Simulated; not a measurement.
# Simulated STM of W(100)-(3x1)-I, hollow site, part 4 of 4

What would an STM show on W(100)-(3x1)-I, hollow site at several biases?

Plane-wave DFT, PBE-D3(BJ), built-in PAW (the session's first sound run).

So far, work function, upper face (eV): step 2 (relaxation, PBE D3(BJ)) 3.72; step 3 (band densities for the images, PBE D3(BJ)) 3.74; step 4 (another functional: hamiltonian.xc = "lda") 4.02; step 5 (another functional: hamiltonian.xc = "r2scan") 3.73.

## Step 6: A changed input

This step: plane-wave DFT, PBE-D3(BJ), built-in PAW; Tersoff-Hamann images.

A run with a changed input: it repeats the earlier run that gave the images with kpoints.mp_grid.grid from [8, 20, 1] to [2, 5, 1]; its output block differs too.

The input, input.yaml:

```yaml
crystal:
  lattice:
    - [9.48, 0.0, 0.0]
    - [0.0, 3.16, 0.0]
    - [0.0, 0.0, 25.4246861999]
  atoms:
    - { symbol: W, position: [1.7e-09, 0.0, 0.3343207438] }
    - { symbol: W, position: [0.3333333317, 0.0, 0.3343207438] }
    - { symbol: W, position: [0.6666666667, 0.0, 0.3343207438] }
    - { symbol: W, position: [0.1666666667, 0.5, 0.3964650702] }
    - { symbol: W, position: [0.5000000017, 0.5, 0.3964650702] }
    - { symbol: W, position: [0.8333333317, 0.5, 0.3964650702] }
    - { symbol: W, position: [-0.0020468991, 0.0, 0.4579226821] }
    - { symbol: W, position: [0.3353802325, 0.0, 0.4579226821] }
    - { symbol: W, position: [0.6666666667, 0.0, 0.4581149372] }
    - { symbol: W, position: [0.1666666667, 0.5, 0.5182655335] }
    - { symbol: W, position: [0.5004628897, 0.5, 0.5227534879] }
    - { symbol: W, position: [0.8328704436, 0.5, 0.5227534879] }
    - { symbol: W, position: [0.0131061145, 0.0, 0.5803045734] }
    - { symbol: W, position: [0.3202272189, 0.0, 0.5803045734] }
    - { symbol: W, position: [0.6666666667, 0.0, 0.5781082071] }
    - { symbol: I, position: [0.1666666667, 0.5, 0.6585518805] }
kpoints:
  mp_grid: { grid: [2, 5, 1] }
hamiltonian:
  xc: pbe
  dispersion: d3bj
scf:
  occupations: { method: fermi_dirac, width: 0.05 }
  convergence: { dr2_threshold: 1.0e-09 }
  n_extra_bands: 31
efield:
  axis: 3
  dipole_correction: true
  ramp_position: 0.97
  ramp_width: 0.06
output:
  band_densities: [{ e_range: [-0.7, 0] }, { e_range: [0, 0.7] }]
  write_potential: true
  write_density: true
  volumetric_format: npy
```

Run with:

```console
$ dft run input.yaml --threads 4 --pin off --max-ram 12288MiB --backend cpu --events-out ev --progress --plain --runs-dir out
```

Numbers of over 12 decimals in the logs are rounded to 6 here.

Log:

```text
[...]
Crystal: 16 atoms, lattice volume = 761.642 Å³
Basis set: ecut = 420 eV, 14913 PW (Γ)
Bands: 145, of which v1, the nominal top of the filled ones, is band 114 counted from 1 (113 counted from 0)
Symmetry: 4 space group operations
[...]
k-points: 6 of 10
[...]
SCF iter   1: F=—  HF=-163279.189511 eV  |F-HF|=—  |Δ(HF+E_count)|=         —  Δρ=6.80e-3  dr2=1.61e0  ethr=1.77e-3  p=0.086 e·Å  D=2.04e-2 V/Å  ΔV_dip=-0.52 eV  dr2_dipole=2.80e-1  V_vac-E_F(+/−)=3.76/4.28 eV  ⟨swp⟩=9.8  Hψ=4129  notcnv=0  defer=25
[...]
SCF iter  13: F=-163279.071022 eV  HF=-163279.071022 eV  |F-HF|=4.07e-10  |Δ(HF+E_count)|=   1.02e-9  Δρ=7.72e-8  dr2=1.91e-10  ethr=1.00e-12  p=0.098 e·Å  D=2.32e-2 V/Å  ΔV_dip=-0.59 eV  dr2_dipole=2.89e-11  V_vac-E_F(+/−)=3.66/4.25 eV  ⟨swp⟩=14.7  Hψ=2934  notcnv=0
SCF 1 converged in 13 iterations: F = -163279.071022 eV  dr2 = 1.91e-10
[...]
SCF converged after 13 iterations
Free energy (F): -163279.071022 eV
[...]
Internal energy: -163278.933765 eV  (E = F + TS)
E sigma→0 (E₀):  -163279.002394 eV
Entropy (-TS):   -0.137257 eV (-8.579 meV/atom)
Fermi energy:    5.012893 eV
Dipole field:    D = 0.023193 V/Å  (p = 0.097623 e·Å, saw-weighted, corrected)
Work function:   Φ+ = 3.6617 eV   Φ− = 4.2514 eV
[...]
--- Band table (eV; the first three rows and the last of 6) ---
  k-point 0: bands = [... 110 lower, 4.4186, 4.4961, 4.7218, 4.7563, 5.0423, 5.1642, 5.2555, 5.4076, ... 27 higher]
  k-point 1: bands = [... 110 lower, 4.4412, 4.4779, 4.7477, 4.8517, 4.8989, 5.0240, 5.1227, 5.2600, ... 27 higher]
  k-point 2: bands = [... 110 lower, 5.1202, 5.1345, 5.2184, 5.2642, 5.2828, 5.6062, 5.6687, 5.7190, ... 27 higher]
  k-point 5: bands = [... 110 lower, 4.9081, 4.9581, 4.9904, 5.1771, 5.2256, 5.7625, 5.8641, 6.1577, ... 27 higher]
--- Band densities, each state counted as filled ---
  window                                       electrons  max residual (eV)  cut levels
  e_range: [-0.7, 0]                           10.600000             4.2e-6           0
  e_range: [0, 0.7]                             9.800000             3.3e-4           0
```

Wall time 25 s (4 threads of Intel Xeon Platinum 8259CL at 2.50GHz (Skylake/Cascade Lake), shared host); peak memory 2.5 GiB.

```tsv
quantity	this run	earlier run	difference
work function, upper face (eV)	3.662	3.736	-0.074
work function, lower face (eV)	4.251	4.251	8.6e-4
dipole along the normal (e·Å)	0.09762	0.08524	0.012
decay constant at -0.7 V (Å⁻¹)	1.130	1.153	-0.023
corrugation at -0.7 V, setpoint from 2.5 Å (Å)	1.213	1.097	0.12
decay constant at +0.7 V (Å⁻¹)	0.9999	1.025	-0.025
corrugation at +0.7 V, setpoint from 2.5 Å (Å)	1.232	1.335	-0.10
```

What moves beyond 0.01 in its unit (for the dipole 0.5 % and 5e-5 e·Å, for corrugations under 0.1 Å a tenth of their size): dipole along the normal (+0.0124 e·Å), corrugation at -0.7 V, setpoint from 2.5 Å (+0.116 Å), corrugation at +0.7 V, setpoint from 2.5 Å (-0.103 Å), work function, upper face (-0.0739 eV) and decay constant at +0.7 V (-0.0252 Å⁻¹), among others.

The change shows in the results, which are not taken further.

## Step 7: Varying the input

An input spoilt on purpose, to show how the run answers: it repeats the earlier run that gave the images with efield.axis from 3 to 2, and scf.max_iter set to 60; its output block differs too.

input.yaml: that of step 6 with these lines changed.

```diff
@@ -23,3 +23,3 @@
 kpoints:
-  mp_grid: { grid: [2, 5, 1] }
+  mp_grid: { grid: [8, 20, 1] }
 hamiltonian:
@@ -31,4 +31,5 @@
   n_extra_bands: 31
+  max_iter: 60
 efield:
-  axis: 3
+  axis: 2
   dipole_correction: true
```

Log:

```text
scf.n_extra_bands = 31 over 114 filled bands (N_el = 227.0): the run solves 145 bands
Engine: dft, x86_64-unknown-linux-gnu
Pseudopotentials: kind: paw
Pseudopotential: W, paw, valence charge 14, recommended cutoff 420 eV (normal), W.paw
Pseudopotential: I, paw, valence charge 17, recommended cutoff 420 eV (normal), I.paw
Functional definition: PBE
  parameter kappa = 0.804
  parameter beta = 0.066725
  exchange = pbe_x(kappa = kappa, mu = beta*pi^2/3)
  correlation = pbe_c(beta = beta)
Crystal: 16 atoms, lattice volume = 761.642 Å³
Basis set: ecut = 420 eV, 14913 PW (Γ)
Bands: 145, of which v1, the nominal top of the filled ones, is band 114 counted from 1 (113 counted from 0)
Symmetry: 2 space group operations
k-points: 55 of 160 (time reversal used)
Non-local potential: W, projectors of the file, l = 0: 3, l = 1: 2, l = 2: 2, l = 3: 1
Non-local potential: I, projectors of the file, l = 0: 2, l = 1: 2, l = 2: 2, l = 3: 2
PAW form: soft (Blöchl's): semilocal exchange-correlation on the pseudo side does not see the compensation charge
PAW one-centre angular grid: W, 590 points (default); XC on 64 Gauss nodes
PAW one-centre angular grid: I, 590 points (default); XC on 64 Gauss nodes
Initial density: superposition of atomic densities (neutral atoms: chi_scale 0, normalization atom), corrected by the library's trained network
Initial wavefunctions: pseudopotential atomic-orbital guess
Functional: x = pbe(κ = 0.804, μ = 0.219515), c = pbe(β = 0.066725)
Error: efield: ion 0 (W) at fractional coordinate 0.0000 along the field axis lies inside the sawtooth ramp with 2 of the planes that the density is read on at each end, [0.8867, 0.1133] — the ramp must sit in vacuum (an ion there feels the fictitious reversed slope); set or move the ramp (efield.ramp_position / ramp_width) or move the geometry
```

Run time: 1.3 s. Hardware: 4 threads; peak memory 2.3 GiB.

The program refused the input before any cycle.

The program's message: “Error: efield: ion 0 (W) at fractional coordinate 0.0000 along the field axis lies inside the sawtooth ramp with 2 of the planes that the density is read on at each end, [0.8867, 0.1133] — the ramp mu …”

The fault put into the input: the field along an axis without vacuum.

## Step 8: Results

```json
{
 "work function": "3.74 eV",
 "filled states, sample bias -0.2 V, setpoint the mean density at 2.5 Å": "corrugation 1.0 Å, highest 1.6 Å off the nearest upper atom (I)",
 "filled states, sample bias -0.2 V, setpoint the mean density at 4 Å": "corrugation 0.81 Å, highest 1.6 Å off the nearest upper atom (I)",
 "filled states, sample bias -0.7 V, setpoint the mean density at 2.5 Å": "corrugation 1.1 Å, highest 1.6 Å off the nearest upper atom (I)",
 "filled states, sample bias -0.7 V, setpoint the mean density at 4 Å": "corrugation 0.84 Å, highest 1.6 Å off the nearest upper atom (I)",
 "filled states, sample bias -1.5 V, setpoint the mean density at 2.5 Å": "corrugation 1.3 Å, highest over I",
 "filled states, sample bias -1.5 V, setpoint the mean density at 4 Å": "corrugation 1.0 Å, highest 1.6 Å off the nearest upper atom (I)",
 "empty states, sample bias +0.2 V, setpoint the mean density at 2.5 Å": "corrugation 1.2 Å, highest over I",
 "empty states, sample bias +0.2 V, setpoint the mean density at 4 Å": "corrugation 1.1 Å, highest over I",
 "empty states, sample bias +0.7 V, setpoint the mean density at 2.5 Å": "corrugation 1.3 Å, highest over I",
 "empty states, sample bias +0.7 V, setpoint the mean density at 4 Å": "corrugation 0.97 Å, highest over I",
 "empty states, sample bias +1.5 V, setpoint the mean density at 2.5 Å": "corrugation 1.3 Å, highest over I",
 "empty states, sample bias +1.5 V, setpoint the mean density at 4 Å": "corrugation 0.76 Å, highest over I"
}
```

**Reading.** The bright spots lie over a site between the upper atoms or, by bias and height, over I in the filled states and over I in the empty states, with corrugations from 0.76 to 1.3 Å. Between 3 and 5 Å the density falls as exp(−2κz) with κ from 0.96 to 1.19 Å⁻¹, so the current drops by a factor of 6.8 to 11 per ångström. The Tersoff-Hamann model takes an s-wave tip and leaves out forces between tip and sample. Images nearer than 3 Å are at the edge of what it can describe. The in-plane cell was held at the value typed in, not relaxed. Spin-orbit coupling is left out, which matters for the bands of elements this heavy.

[Logs are printed without paths, hosts, clocks, repeated set-up lines and the standing remarks that a program may print on its own settings, such as how far it seeks lower states.]

[Hosts, paths, dates, database ids (printed as entryN), source tags and the programs' standing remarks are cut or masked in the printed files.]
